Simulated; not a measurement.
# One crystal, many levels of theory: BiAs (buckled honeycomb monolayer), part 2 of 2

Wanted: a ladder of band gaps for BiAs (buckled honeycomb monolayer), from density functionals to G0W0.

Density functionals, hybrids and G0W0, plane waves, PAW. Known limits of the many-body steps: finite bands, screening cutoff and k mesh; no spin-orbit coupling in G0W0; screening cutoff under 40 eV in some runs; crude mesh.

So far. Step 6 (PBE0 on the 3×3×1 mesh): Over mesh and listed points the gap is 2.543 eV, direct, at k = Γ. PBE0 against HSE06: 2.543 − 1.845 = +0.698 eV, with the same mesh, files and cutoff, and both edges at the same k points. Step 7 (G0W0@PBEsol, 6×6×1 mesh, 682 empty bands, screening to …): Over 6 of 7 irreducible mesh points the G0W0 gap is 1.830 eV, direct, at k = Γ. The PBEsol gap of this run on the mesh is 1.118 eV.

In doubt: masses and optical values from hybrid runs of this build are listed as unsure, which bears on the screening that GW takes from such a start.

### Step 8. G0W0@HSE06, 6×6×1 mesh, 317 empty bands, screening to 54 eV, PAW set soft_1 files

This step: G0W0 on HSE06, plane waves, PAW; PAW set soft_1.

input.yaml

```yaml
crystal:
  lattice:
    - [3.9304314177, 0.0, 0.0]
    - [-1.9652157088, 3.4038534556, 0.0]
    - [0.0, 0.0, 26.3]
  atoms:
    - { symbol: As, position: [0.3333333333, 0.6666666667, 0.4706278333] }
    - { symbol: Bi, position: [0.6666666667, 0.3333333333, 0.5293721667] }
  periodic: [true, true, false]
kpoints:
  mp_grid: { grid: [6, 6, 1] }
hamiltonian:
  xc: hse06
  pseudopotentials: { kind: paw, paw: { folder: soft_1 } }
scf:
  occupations: { method: fixed }
gw:
  n_empty_bands: 317
  ecut_chi: 54.0
  qp_bands: [v2, c2]
  qp_kpoints: band_edges
  screening: { model: contour_deformation }
```

Command:

```console
> dft run input.yaml --threads 4 --pin off --max-ram 17510MiB --backend cpu --events-out ev --progress --plain --runs-dir out
```

Numbers of over 12 decimals in the logs are rounded to 6 here.

The program printed:

```text
[...]
Crystal: 2 atoms, lattice volume = 351.858 Å³
Basis set: ecut = 420 eV, 6951 PW (Γ)
Bands: 19, of which v1, the nominal top of the filled ones, is band 15 counted from 1 (14 counted from 0)
Symmetry: 6 space group operations
[...]
k-points: 7 of 36 (time reversal used)
[...]
1    16     -2.7526    -8.4321    -2.8229   -11.6734  0.7553    -2.3277    -2.3341  root
     1    17     -1.2475    -6.9864    -2.8911   -10.2012  0.7512    -0.9147    -0.9237  root
[...]
6    14     -7.3821   -15.0227     1.7469   -13.1888  0.6970    -7.4694    -7.4690  root
     6    15     -7.2081   -14.9290     1.5684   -13.2142  0.7165    -7.3553    -7.3543  root
     6    16     -2.9151    -7.1806    -2.8196   -10.3264  0.7516    -2.5852    -2.5890  root
     6    17     -0.9218    -7.0073    -3.3533   -10.6409  0.7185    -0.6370    -0.6416  root
[key lines of the parts left out:]
Free energy (F): -17259.866040 eV
Fermi energy:    -5.075457 eV
```

Run time: 2.5 min. Hardware: 4 threads of Intel Xeon 6975P-C (Granite Rapids), shared host; peak memory 4.8 GiB.

Numbers from this step:

| Quantity | Value |
| --- | --- |
| bands summed | 332 |
| plane waves in the screening matrix | 337 |
| G0W0 gap over the corrected points | 2.167 eV |
| k of the valence top | 0, 0, 0 |
| k of the conduction bottom | 0, 0.3333, 0 |
| starting gap on the mesh | 1.742 eV |
| Z at the valence top | 0.7435 |
| Z at the conduction bottom | 0.7583 |
| least direct G0W0 gap over the corrected points | 2.232 eV |

Over 6 of 7 irreducible mesh points the G0W0 gap is 2.167 eV, from k = Γ to k = (0.000, 0.333, 0.000). The HSE06 gap of this run on the mesh is 1.742 eV. Other states bound it: the two that bound the G0W0 gap lie 1.773 eV apart in HSE06, so state for state the correction is 2.167 − 1.773 = +0.394 eV, while gap against gap it is 2.167 − 1.742 = +0.425 eV. G0W0@HSE06 against G0W0@PBEsol with 332 bands (a further run, in the table below): 2.167 − 1.739 = +0.428 eV, with the same mesh, files and cutoffs, and both edges at the same k points.

### Step 9. All levels together

Each gap is the least one over the points named; times are wall times on shared hosts, not benchmarks. A G0W0 time includes the run's own self-consistent start. Runs with listed points see these and the mesh alone, so an edge that moves elsewhere is missed. Rows marked * are further runs, not shown as steps, whose inputs differ from the G0W0 step on the same start in the columns given; solver thresholds can differ too.

| level | mesh | files, cutoff | bands summed, screening | points | gap (eV) | valence top | conduction bottom | least direct gap (eV) | time |
| --- | --- | --- | --- | --- | --- | --- | --- | --- | --- |
| PBEsol | 6×6×1 | soft_1 PAW, 420 eV | - | mesh and path | 1.118 | Γ | Γ | 1.118 | 2.1 s |
| PBEsol+SOC | 6×6×1 | soft_1 PAW, 420 eV | - | mesh and path | 0.748 | Γ | (0.300, 0.000, 0.000) | 0.758 | 10 s |
| r2SCAN | 6×6×1 | soft_1 PAW, 500 eV | - | mesh and listed points | 1.517 | Γ | Γ | 1.517 | 3.5 s |
| HSE06 | 3×3×1 | soft_1 PAW, 420 eV | - | mesh and listed points | 1.845 | Γ | Γ | 1.845 | 12 s |
| PBE0 | 3×3×1 | soft_1 PAW, 420 eV | - | mesh and listed points | 2.543 | Γ | Γ | 2.543 | 11 s |
| G0W0@PBEsol* | 6×6×1 | soft_1 PAW, 420 eV | 127, 27 eV | 6 of 7 irreducible mesh points | 1.569 | Γ | (0.000, 0.333, 0.000) | 1.604 | 11 s |
| G0W0@PBEsol* | 6×6×1 | soft_1 PAW, 420 eV | 332, 54 eV | 6 of 7 irreducible mesh points | 1.739 | Γ | (0.000, 0.333, 0.000) | 1.755 | 46 s |
| G0W0@PBEsol | 6×6×1 | soft_1 PAW, 420 eV | 697, 90 eV | 6 of 7 irreducible mesh points | 1.830 | Γ | Γ | 1.830 | 3.6 min |
| G0W0@PBEsol* | 6×6×1 | soft_1 PAW, 420 eV | 1268, 135 eV | 6 of 7 irreducible mesh points | 1.835 | Γ | Γ | 1.835 | 16 min |
| G0W0@PBEsol* | 3×3×1 | soft_1 PAW, 420 eV | 332, 54 eV | 2 of 3 irreducible mesh points | 1.333 | Γ | (0.000, 0.333, 0.000) | 1.369 | 12 s |
| G0W0@HSE06 | 6×6×1 | soft_1 PAW, 420 eV | 332, 54 eV | 6 of 7 irreducible mesh points | 2.167 | Γ | (0.000, 0.333, 0.000) | 2.232 | 2.5 min |

### Step 10. What came out

```yaml
pbesol_over_mesh_and_path: 1.118 eV
pbesol_soc_over_mesh_and_path: 0.748 eV
r2scan_over_mesh_and_listed_points: 1.517 eV
hse06_over_mesh_and_listed_points: 1.845 eV
pbe0_over_mesh_and_listed_points: 2.543 eV
g0w0_pbesol_697_bands_6x6x1_over_6_of_7_irreducible_mesh_points: 1.830 eV
g0w0_hse06_over_6_of_7_irreducible_mesh_points: 2.167 eV
known_limits: finite bands, screening cutoff and k mesh; no spin-orbit coupling in G0W0; screening cutoff under 40 eV in some runs; crude mesh
```

The rows run from 0.748 eV (PBEsol+SOC) to 2.543 eV (PBE0). They differ in mesh, plane-wave cutoff, bands and screening cutoff of G0W0 and the points over which the gap was sought as well as in level, so only pairs that share these are like for like. PBE0 against HSE06: 2.543 − 1.845 = +0.698 eV, with the same mesh, files and cutoff, and both edges at the same k points. G0W0@HSE06 against G0W0@PBEsol with 332 bands: 2.167 − 1.739 = +0.428 eV, with the same mesh, files and cutoffs, and both edges at the same k points. G0W0@PBEsol (697 bands, 6×6×1) moves the gap of its own start on the mesh by 1.830 − 1.118 = +0.712 eV, between the same two levels. Both edges that PBEsol shows over mesh and path lie at k points where levels were corrected. Levels at other points were not corrected, so a lower G0W0 gap elsewhere in the zone is not ruled out. G0W0@HSE06 moves the gap of its own start on the mesh by 2.167 − 1.742 = +0.425 eV, with other states at the edges (they lie 1.773 eV apart at the start). Both edges that HSE06 shows over mesh and listed points lie at k points where levels were corrected. G0W0 has the conduction bottom at another k point than that. Levels at other points were not corrected, so a lower G0W0 gap elsewhere in the zone is not ruled out. What spin-orbit coupling does to the G0W0 levels was not computed, so no sum with the G0W0 gap is formed. For G0W0@PBEsol: from 127 bands and 27 eV to 1268 bands and 135 eV the gap moves by 1.835 − 1.569 = +0.266 eV (rung by rung 1.569, 1.739, 1.830, 1.835 eV); bands and screening cutoff rise together, so their parts are not told apart. The states that bound the gap change along the series, so no limit is drawn and it is not known. The other G0W0 rows are shown at one basis each (332 bands), so their distance from the limit is not known here. With the 3×3×1 mesh in place of the 6×6×1 mesh and all else as in the G0W0@PBEsol row with 332 bands, the gap differs by 1.333 − 1.739 = −0.406 eV, and that of the start by 1.050 − 1.118 = −0.068 eV. The G0W0 runs are scalar-relativistic. G0W0 is shown with one set of atomic data (soft_1 PAW), so the error from the files is not known here. A screening cutoff under 40 eV is crude: G0W0@PBEsol with 127 bands at 27 eV. The 3×3×1 mesh is crude for this cell: the images of its supercell lie only 12 Å apart.

[Paths, hosts, dates, memory and timing lines, banners, echoed tables and standing remarks are left out of the program output.]

[Logs are printed without paths, hosts, clocks, repeated set-up lines and the standing remarks that a program may print on its own settings, such as how far it seeks lower states.]

[Runs of the session that timed out or met a known fault of the program may be left out.]

[Cells called generated may have been cut or substituted from an entry of the Crystallography Open Database or the Materials Project.]

[Hosts, paths, dates, database ids (printed as entryN), source tags and the programs' standing remarks are cut or masked in the printed files.]
